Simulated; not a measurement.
# 2H-WSSe bilayer, 2H (AA'): dipole of the cell against applied field, fitted and tested on a withheld row

System: 2H-WSSe bilayer, 2H (AA'), 2 Se, 2 W and 2 S in the cell. Cell as run: a = 3.218, b = 3.218, c = 27.501 Å, angles 90.0, 90.0, 120.0°, 6 atoms. From the study “2H-WSSe bilayer (2H stacking) in a perpendicular field”.

Method: plane-wave DFT, PBE-D3(BJ), built-in PAW; response to a field along the normal, atoms held. Semilocal functionals give gaps that are too small, and excitons are not included. Spin-orbit coupling is left out, which matters for the bands of elements this heavy.

The table, with one value held back:

| applied field (V/Å) | dipole of the cell (e·Å) |
| --- | --- |
| -0.2 | ? |
| -0.1 | -0.1220 |
| 0 | -0.0687 |
| 0.1 | -0.0153 |
| 0.2 | 0.0381 |
| 0.35 | 0.1184 |

Q: Choose a law, fit it, and give the withheld dipole of the cell (applied field = -0.2 V/Å).

**Law.** In a weak field the induced dipole is proportional to the field, so the points should lie on a straight line whose intercept is the permanent dipole. In symbols, p = c0 + c1 F, with dipole of the cell in e·Å.

**Fit.** Least squares on 5 rows: the means are 0.11 for F and -0.0099 for the value; the sums about the means are Sxx = 0.122 and Sxy = 0.065175. So c1 = Sxy/Sxx = 0.534221 and c0 = -0.0099 − c1 × 0.11 = -0.068664.

| applied field (V/Å) | computed | fit | computed − fit |
| --- | --- | --- | --- |
| -0.1 | -0.1220 | -0.12209 | 0.00009 |
| 0 | -0.0687 | -0.06866 | -0.00004 |
| 0.1 | -0.0153 | -0.01524 | -0.00006 |
| 0.2 | 0.0381 | 0.03818 | -0.00008 |
| 0.35 | 0.1184 | 0.11831 | 0.00009 |

The slope, 0.534 e Å²/V, is the response of the cell; times 14.40 eV Å it is a polarisability volume α of 7.69 Å³. Over the cell's area of 8.969 Å², 4πα/A = 10.8 Å, which in a slab model is d (1 − 1/ε).

**Prediction.** At applied field = -0.2 V/Å the law predicts -0.17551 e·Å. The computed value is -0.1753 e·Å, 0.00021 above the prediction (0.1 % of it). The row lies beyond the fitted rows, so this is an extrapolation. The miss is 2.9 times the rms residual of the fit, 0.00007.

Measured cost of this study's runs, whether or not they are used above (PBE-D3(BJ), WSeS, 6 atoms, k-mesh 18×18×1, cutoff 420 eV), all on 4 threads of Arm Neoverse V2, shared host:

| run | runs | wall time |
| --- | --- | --- |
| SCF, bands and DOS | 2 | 28 to 30 s each |
| SCF and bands | 4 | 17 to 19 s each |

[Hosts, paths, dates, database ids (printed as entryN), source tags and the programs' standing remarks are cut or masked in the printed files.]

[Maps of the electrostatic potential energy from the program leave out the sawtooth potential of an applied field or a dipole correction, so their vacuum need not be flat; planar profiles and work functions include it.]
